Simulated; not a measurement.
## BiSb (model cell, started as NiAs type): phonon inputs changed

Wanted: the effect of changed and faulty phonon settings on BiSb (model cell, started as NiAs type).

Program: an electronic-structure code. Level of theory: DFT PBEsol, scalar-relativistic, plane waves, PAW. Results are calculated unless marked as measured.

The structure was built from a prototype and need not be the compound's stable phase.

## Step 1: Set-up

It takes space group P6_3/mmc (No. 194, hexagonal). The conventional cell has a = 4.349 Å, b = 4.349 Å, c = 7.722 Å, α = 90.00°, β = 90.00°, γ = 120.00°. Bi has 6 Sb at 3.17 Å nearest. Nearest to Sb lie 6 Bi at 3.17 Å. Farther neighbours are not listed.

## Step 2: Linear response at the zone centre

The cell comes from relaxations at this level that are not shown. The zone centre comes first: it holds the modes that light can see, as far as symmetry allows. No field response is asked, since the mesh shows no gap.

File input.yaml:

```yaml
crystal:
  lattice:
    - [4.3494389625, 0.0, 0.0]
    - [-2.1747194812, 3.7667246338, 0.0]
    - [0.0, 0.0, 7.7221516649]
  atoms:
    - { symbol: Bi, position: [0.0, 0.0, 0.0] }
    - { symbol: Bi, position: [0.0, 0.0, 0.5] }
    - { symbol: Sb, position: [0.3333333333, 0.6666666667, 0.25] }
    - { symbol: Sb, position: [0.6666666667, 0.3333333333, 0.75] }
kpoints:
  mp_grid: { grid: [10, 10, 6] }
hamiltonian:
  xc: pbesol
scf:
  occupations: { method: methfessel_paxton, width: 0.15 }
output:
  eigenvalues: true
phonons:
  method: dfpt
```

Launch:

```bash
$ dft run input.yaml --threads 4 --pin off --max-ram 7168MiB --backend cpu --events-out ev --progress --plain --runs-dir out
```

Numbers of over 12 decimals in the logs are rounded to 6 here.

Output:

```text
Engine: dft, aarch64-unknown-linux-gnu
Pseudopotentials: kind: paw
Pseudopotential: Bi, paw, valence charge 15, recommended cutoff 420 eV (normal), Bi.paw
Pseudopotential: Sb, paw, valence charge 15, recommended cutoff 420 eV (normal), Sb.paw
Functional definition: PBEsol
  exchange = pbesol_x
  correlation = pbesol_c
Crystal: 4 atoms, lattice volume = 126.513 Å³
Basis set: ecut = 420 eV, 2467 PW (Γ), exchange–correlation on 60×60×108 points (8 copies of the dense FFT grid, shifted against one another)
Bands: 36, of which v1, the nominal top of the filled ones, is band 30 counted from 1 (29 counted from 0)
Symmetry: 24 space group operations
k-points: 172 of 600 (irreducible under 2 space group operations, time reversal used)
Non-local potential: Bi, projectors of the file, l = 0: 2, l = 1: 2, l = 2: 2, l = 3: 2
Non-local potential: Sb, projectors of the file, l = 0: 2, l = 1: 2, l = 2: 2, l = 3: 2
PAW form: soft (Blöchl's): semilocal exchange-correlation on the pseudo side does not see the compensation charge
PAW frozen core: Bi, regenerated for the run's functional, and the local potential with it (the file was generated under x = pbe(κ = 0.804, μ = 0.219515), c = pbe(β = 0.066725))
PAW frozen core: Sb, regenerated for the run's functional, and the local potential with it (the file was generated under x = pbe(κ = 0.804, μ = 0.219515), c = pbe(β = 0.066725))
PAW one-centre angular grid: Bi, 590 points (default); XC on 64 Gauss nodes
PAW one-centre angular grid: Sb, 590 points (default); XC on 64 Gauss nodes
Initial density: superposition of atomic densities (neutral atoms: chi_scale 0, normalization atom), corrected by the library's trained network
Initial wavefunctions: pseudopotential atomic-orbital guess
Functional: x = pbesol(κ = 0.804, μ = 0.123457), c = pbesol(β = 0.046)
SCF iter   1: F=—  HF=-37299.877902 eV  |F-HF|=—  |Δ(HF+E_count)|=         —  Δρ=2.18e-3  dr2=5.55e-3  ethr=1.77e-3  ⟨swp⟩=6.4  Hψ=25406  notcnv=0
preconditioner: auto → Kerker (q_TF=auto, 2.409 Å⁻¹)  [metal: Δε(μ)=0.007 eV  Ē_g=7.969 eV  σ=0.150 eV  W_gap=0.04  n_scr=34 (ndim 8)  ℏωp=14.8 eV  f_vac=0.000  D(μ)=2.26/eV (n_scr^D=10)]
SCF iter   2: F=—  HF=-37299.874180 eV  |F-HF|=—  |Δ(HF+E_count)|=   3.72e-3  S|Δr|=    0.00e0  Δρ=1.48e-3  dr2=2.29e-3  ethr=9.25e-6  ⟨swp⟩=2.2  Hψ=11252  notcnv=0
SCF iter   3: F=—  HF=-37299.874174 eV  |F-HF|=—  |Δ(HF+E_count)|=   5.82e-6  S|Δr|=    0.00e0  Δρ=7.49e-4  dr2=4.05e-4  ethr=3.82e-6  ⟨swp⟩=2.0  Hψ=11174  notcnv=0
SCF iter   4: F=—  HF=-37299.873918 eV  |F-HF|=—  |Δ(HF+E_count)|=   2.56e-4  S|Δr|=    0.00e0  Δρ=2.22e-4  dr2=3.96e-5  ethr=6.76e-7  ⟨swp⟩=2.0  Hψ=11163  notcnv=0
SCF iter   5: F=—  HF=-37299.873907 eV  |F-HF|=—  |Δ(HF+E_count)|=   1.13e-5  S|Δr|=    0.00e0  Δρ=3.76e-5  dr2=2.20e-6  ethr=6.59e-8  ⟨swp⟩=2.0  Hψ=11142  notcnv=0
SCF iter   6: F=—  HF=-37299.873903 eV  |F-HF|=—  |Δ(HF+E_count)|=   4.25e-6  S|Δr|=    0.00e0  Δρ=1.55e-5  dr2=2.56e-7  ethr=3.67e-9  ⟨swp⟩=2.0  Hψ=11000  notcnv=0
SCF iter   7: F=—  HF=-37299.873903 eV  |F-HF|=—  |Δ(HF+E_count)|=   9.48e-8  S|Δr|=    0.00e0  Δρ=3.13e-6  dr2=1.69e-8  ethr=4.26e-10  ⟨swp⟩=2.0  Hψ=11181  notcnv=0
SCF iter   8: F=—  HF=-37299.873903 eV  |F-HF|=—  |Δ(HF+E_count)|=   2.25e-9  S|Δr|=    0.00e0  Δρ=1.57e-6  dr2=3.08e-9  ethr=2.81e-11  ⟨swp⟩=2.0  Hψ=7776  notcnv=0
SCF iter   9: F=—  HF=-37299.873903 eV  |F-HF|=—  |Δ(HF+E_count)|=  4.51e-10  S|Δr|=    0.00e0  Δρ=6.98e-7  dr2=4.21e-10  ethr=5.14e-12  ⟨swp⟩=2.0  Hψ=11194  notcnv=0
SCF iter  10: F=—  HF=-37299.873903 eV  |F-HF|=—  |Δ(HF+E_count)|=  2.04e-10  S|Δr|=    0.00e0  Δρ=1.33e-7  dr2=1.67e-11  ethr=1.00e-12  ⟨swp⟩=2.0  Hψ=10383  notcnv=0
SCF iter  11: F=-37299.873903 eV  HF=-37299.873903 eV  |F-HF|=0.00e0  |Δ(HF+E_count)|=  1.46e-11  S|Δr|=    0.00e0  Δρ=1.27e-8  dr2=1.34e-13  ethr=1.00e-12  ⟨swp⟩=9.9  Hψ=32740  notcnv=0
SCF 1 converged in 11 iterations: F = -37299.873903 eV  dr2 = 1.34e-13
  greatest PAW one-centre occupation: 0.996 electrons in one spin orbital (limit 2), on the Sb atom at site 3 (counted from 0), in its partial waves of l = 2
DFPT response loops at Γ: preconditioner auto → Kerker (q_TF=auto, 2.409 Å⁻¹) (partly filled bands, converged f_vac=0.000); β = 1.00, the filter's whole step (`scf.mixing.beta` (0.50) is not read by the response loops under this deck's `scf.mixing.preconditioner`; to damp them name `kerker` or `kerker_dos`, under which they read `scf.mixing.beta`, and type it under 1.00, their step now; both keys bind the ground state too); Broyden in place of MSR1
SCF converged after 11 iterations
Stability not checked: this state was not tested for a lower state beside it, because cold or Methfessel-Paxton smearing, or corrected tetrahedra, fill the levels in a way that the test cannot read (fill_not_monotonic; see scf.lower_state_search)
Free energy (F): -37299.873903 eV
Harris-Foulkes:  -37299.873903 eV  (|F-HF|=0.00e0)
Internal energy: -37299.870236 eV  (E = F + TS)
E sigma→0 (E₀):  -37299.872986 eV
Entropy (-TS):   -0.003667 eV (-0.917 meV/atom)
Fermi energy:    10.151993 eV
--- Per-component energies (eV) ---
  E_band       = -535.523144
  E_kinetic    = 1019.954897
  E_local      = -6201.001014  (includes V_loc(G=0)·N_el)
  E_nonlocal   = 1852.626055
  E_hartree    = 2418.679708
  E_xc         = -575.992729
  E_vxc        = -482.088631  (∫ρ·V_xc dr)
  E_paw        = -30018.042050  (= ΣΔE_a)
  E_vpaw       = -1562.372925  (= ΣTr[D̂ρ^β])
  E_aug_tail   = -0.000929  (compensation charges beyond the density's cutoff)
  E_ewald      = -5796.937392
  E_core_change = 0.843218  (= ΣΔE_core)
  E_smearing   = -0.003667  (= −TS)
  E_closure    = 0.000000  (closes the sum)
  Σ components = -37299.873903   (vs F -37299.873903, Δ=0.00e0)
--- Band table (eV; the first three rows and the last of 172) ---
  k-point 0: bands = [... 26 lower, 8.6370, 10.0613, 10.0613, 10.1742, 10.5387, 10.8589, 10.8589, 12.5074, ... 2 higher]
  k-point 1: bands = [... 26 lower, 8.6971, 9.7455, 9.8603, 9.8603, 11.0320, 11.0492, 11.0492, 12.3963, ... 2 higher]
  k-point 2: bands = [... 26 lower, 8.8728, 9.2508, 9.4980, 9.4980, 11.3975, 11.3975, 11.7148, 12.1185, ... 2 higher]
  k-point 171: bands = [... 26 lower, 6.8686, 7.3625, 8.4600, 9.2579, 11.1951, 11.7909, 12.7941, 13.4779, ... 2 higher]
--- Phonons (Γ-DFPT): 4 representative perturbations + reference, on 172 of 600 k-points (Σ response iterations 12) ---
  k mesh reduced under 2 symmetry operations, with k and −k counted as one. Each operation leaves every solved perturbation unchanged. A smaller set is not used because it would not reduce the number of displacements times k-points to solve
  ASR residual: 2.570e-5 → 0.000e0 eV/Å²; symmetrization residual: 9.700e-5 eV/Å²
  ASR residual per site (eV/Å²): 2.12e-5 2.12e-5 2.57e-5 2.57e-5
  Γ frequencies (cm⁻¹): -76.92 0.00 0.00 0.00 45.60 45.60 89.34 89.34 102.06 102.06 103.89 122.65
  non-analytic LO–TO correction: not included (Born effective charges unavailable; polar crystals: no LO–TO splitting at Γ)
```

It took 1.8 min on 4 threads of Arm Neoverse V2, shared host; peak memory 2.8 GiB.

Numbers from this step:

| Property | Result |
| --- | --- |
| volume per atom | 31.63 Å³ |
| gap on the k-mesh | 0 eV |
| sum-rule residual before enforcement | 2.57e-5 eV/Å² |
| point group | 6/mmm |
| highest optical mode at the zone centre (no LO-TO term) | 122.7 cm⁻¹ |
| lowest optical zone-centre mode | -76.92 cm⁻¹ |

Patterns of degenerate modes are one choice out of their space. The modes at Γ (shares of kinetic energy by element, %) (negative means imaginary):

```csv
mode,frequency (cm⁻¹),symmetry,Bi %,Sb %
1,-76.9,A2u,37,63
2,0.0,acoustic,63,37
3,0.0,acoustic,63,37
4,0.0,acoustic,63,37
5,45.6,E2u,100,0
6,45.6,E2u,100,0
7,89.3,E1u,37,63
8,89.3,E1u,37,63
9,102.1,E2g,0,100
10,102.1,E2g,0,100
11,103.9,B2u,100,0
12,122.7,B1g,0,100
```

Displacements in mode 1 (-76.9 cm⁻¹), the largest set to 1:
```
Bi1  0.00  0.00 -0.58
Bi2  0.00  0.00 -0.58
Sb3  0.00  0.00  1.00
Sb4  0.00  0.00  1.00
```

Displacements in mode 7 (89.3 cm⁻¹), the largest set to 1:
```
Bi1  0.00 -0.58  0.00
Bi2  0.00 -0.58  0.00
Sb3  0.00  1.00  0.00
Sb4  0.00  1.00  0.00
```

Before it was imposed, the acoustic sum rule was missed by 2.6e-5 eV/Å². Small misses are needed for a sound result but don't prove that mesh and cutoff are converged. The lowest optical mode is imaginary, 76.9i cm⁻¹, so the energy falls along it.

## Step 3: The dispersion

The mesh has a single point along some directions, so zone-edge points there are not solved. Linear response on a 2×2×1 q mesh gives force constants as far as a supercell of that size would.

input.yaml: that of step 2 with these lines changed.

```diff
@@ -20 +20,9 @@
   method: dfpt
+  qmesh: [2, 2, 1]
+  temperatures: { t_max: 1000, t_step: 50 }
+  qpath:
+    path:
+      - [[0.0, 0.0, 0.0], [0.5, 0.0, 0.0], [0.33333333, 0.33333333, 0.0], [0.0, 0.0, 0.0], [0.0, 0.0, 0.5], [0.5, 0.0, 0.5], [0.33333333, 0.33333333, 0.5], [0.0, 0.0, 0.5]]
+      - [[0.5, 0.0, 0.5], [0.5, 0.0, 0.0]]
+      - [[0.33333333, 0.33333333, 0.5], [0.33333333, 0.33333333, 0.0]]
+    npoints: 10
```

Output:

```text
[...]
Crystal: 4 atoms, lattice volume = 126.513 Å³
Basis set: ecut = 420 eV, 2467 PW (Γ), exchange–correlation on 60×60×108 points (8 copies of the dense FFT grid, shifted against one another)
Bands: 36, of which v1, the nominal top of the filled ones, is band 30 counted from 1 (29 counted from 0)
Symmetry: 24 space group operations
k-points: 56 of 600
[...]
SCF iter   1: F=—  HF=-37299.878275 eV  |F-HF|=—  |Δ(HF+E_count)|=         —  Δρ=2.16e-3  dr2=5.50e-3  ethr=1.77e-3  ⟨swp⟩=6.4  Hψ=8196  notcnv=0
[...]
SCF iter  11: F=-37299.873903 eV  HF=-37299.873903 eV  |F-HF|=1.46e-11  |Δ(HF+E_count)|=  2.91e-11  S|Δr|=    0.00e0  Δρ=2.48e-8  dr2=4.43e-13  ethr=1.00e-12  ⟨swp⟩=9.6  Hψ=10506  notcnv=0
SCF 1 converged in 11 iterations: F = -37299.873903 eV  dr2 = 4.43e-13
[...]
phonons: the bands overlap, so this run is a metal and interpolates without the dipole-dipole term. If the crystal is really an insulator or semiconductor, its LO-TO splitting is missing
NSCF: frozen V_eff on 56 k-points
[...]
DFPT response loops at q = (0, 0, 0) (fractional): preconditioner auto → Kerker (q_TF=auto, 2.409 Å⁻¹) (partly filled bands, converged f_vac=0.000); β = 1.00, the filter's whole step (`scf.mixing.beta` (0.50) is not read by the response loops under this deck's `scf.mixing.preconditioner`; to damp them name `kerker` or `kerker_dos`, under which they read `scf.mixing.beta`, and type it under 1.00, their step now; both keys bind the ground state too); Broyden in place of MSR1
[...]
SCF converged after 11 iterations
[...]
Free energy (F): -37299.873903 eV
[...]
Internal energy: -37299.870236 eV  (E = F + TS)
E sigma→0 (E₀):  -37299.872986 eV
Entropy (-TS):   -0.003667 eV (-0.917 meV/atom)
Fermi energy:    10.151993 eV
[...]
--- Band table (eV; the first three rows and the last of 56) ---
  k-point 0: bands = [... 26 lower, 8.6370, 10.0613, 10.0613, 10.1742, 10.5387, 10.8589, 10.8589, 12.5074, ... 2 higher]
  k-point 1: bands = [... 26 lower, 8.6971, 9.7455, 9.8603, 9.8603, 11.0320, 11.0492, 11.0492, 12.3963, ... 2 higher]
  k-point 2: bands = [... 26 lower, 8.8728, 9.2508, 9.4980, 9.4980, 11.3975, 11.3975, 11.7148, 12.1185, ... 2 higher]
  k-point 55: bands = [... 26 lower, 7.1988, 7.1988, 9.1203, 9.1203, 9.8438, 9.8438, 13.6959, 13.6959, ... 2 higher]
--- Phonons (Γ-DFPT): 4 representative perturbations + reference (Σ response iterations 12) ---
  ASR residual: 3.929e-5 → 0.000e0 eV/Å²; symmetrization residual: 6.076e-5 eV/Å²
  ASR residual per site (eV/Å²): 2.74e-5 2.74e-5 3.93e-5 3.93e-5
[...]
--- Phonons (arbitrary-q DFPT): 2 irreducible q on the 2×2×1 mesh ---
  q = [0.0000, 0.0000, 0.0000] (star 1, of the zone-centre solve; hermiticity 2.44e-5, symmetrization 1.31e-10): -76.92 -0.00 0.00 0.00 45.60 45.60 89.34 89.34 102.06 102.06 103.89 122.65
  q = [0.0000, -0.5000, 0.0000] (star 3, 6 solved perturbations in 888 linear systems a pass and spin channel, the states on 172 of 600 k-point pairs; hermiticity 1.96e-5, symmetrization 3.16e-10): -34.77 11.60 15.50 39.01 64.00 65.06 83.14 84.41 98.79 105.45 105.98 106.19
  sum rule: each row above includes the acoustic sum rule's correction from the zone centre's row sums; it moved no ω² by more than (0.30 cm⁻¹)²
  mesh force constants: q→R imaginary residual 2.21e-17; ASR residual 3.929e-5 → 0.000e0 eV/Å²; symmetrization residual 3.997e-15 eV/Å²
  interpolated dispersion: 93 rows × 12 modes
  density of states and harmonic sums: on the 16×16×8 q-mesh, interpolated from the force constants of a 2×2×1 supercell (no non-analytic term)
  largest difference from the sums on the solved wave vectors: F 2.54e-1 eV, S 3.80e-4 and C_V 1.27e-4 eV/K
  zero-point energy: 0.051152 eV/cell   skipped modes (ω ≤ 0): 53, of them read as no rigid motion or as one in doubt: 50 (2.891e-1 modes/cell left out, lowest -76.92 cm⁻¹)   left out of the sums: 2.42e-2 of the cell's modes: C_V's classical limit lies that fraction below 3 k_B per atom; for a crystal, a wire or a layer, F and S can be off by more, and a phonons.interpolated_qmesh denser along its periods is the remedy for the sampling
```

Run time: 3.2 min. Hardware: 4 threads; peak memory 2.2 GiB.

This step gave:

```yaml
sum_rule_residual_before_enforcement: 3.93e-5 eV/Å²
lowest_mode_on_the_q_mesh_acoustic_modes_at_gamma_apart: -76.92 cm⁻¹
highest_frequency_at_a_solved_wavevector_no_lo_to_term_at_gamma: 122.7 cm⁻¹
```

Frequencies (cm⁻¹) solved at each irreducible wavevector; negative means imaginary. Frequencies by wavevector, by row:

```csv
q in reciprocal lattice units,star,mode 1,mode 2,mode 3,mode 4,mode 10,mode 11,mode 12
0 0 0,1,-76.9,0,0,0,102.1,103.9,122.7
0 -0.5 0,3,-34.8,11.6,15.5,39,105.5,106,106.2
```

Symmetry leaves 2 wavevectors to solve. The lowest mode among them, the acoustic zeros apart, lies at Γ and is imaginary, 76.9i cm⁻¹, so the energy falls along it.

## Step 4: Test: Raman by displacements

The change under test: Raman by displacements. Against the base run the input also has a cap on SCF iterations.

input.yaml, the sections that differ from step 3:

```yaml
scf:
  occupations: { method: methfessel_paxton, width: 0.15 }
  max_iter: 100
phonons:
  method: fd
  supercell: [1, 1, 1]
  raman: true
# crystal, kpoints, hamiltonian, output: as in step 3
```

Output:

```text
Error: invalid value for `phonons.raman`: set with method: fd — Raman tensors are formed of the response to a field inside a basis, which finite displacements do not solve; remove raman or use method: dfpt
```

Elapsed: 0.01 s, on 4 threads; peak memory 0.12 GiB.

The input was rejected at the start.

The program's message: “Error: invalid value for `phonons.raman`: set with method: fd — Raman tensors are formed of the response to a field inside a basis, which finite displacements do not solve; remove raman or use method: …”

The fault put into the input: Raman tensors asked of finite displacements.

[end of part 1 of 2]

[Logs are printed without paths, hosts, clocks, repeated set-up lines and the standing remarks that a program may print on its own settings, such as how far it seeks lower states.]

[Hosts, paths, dates, database ids (printed as entryN), source tags and the programs' standing remarks are cut or masked in the printed files.]
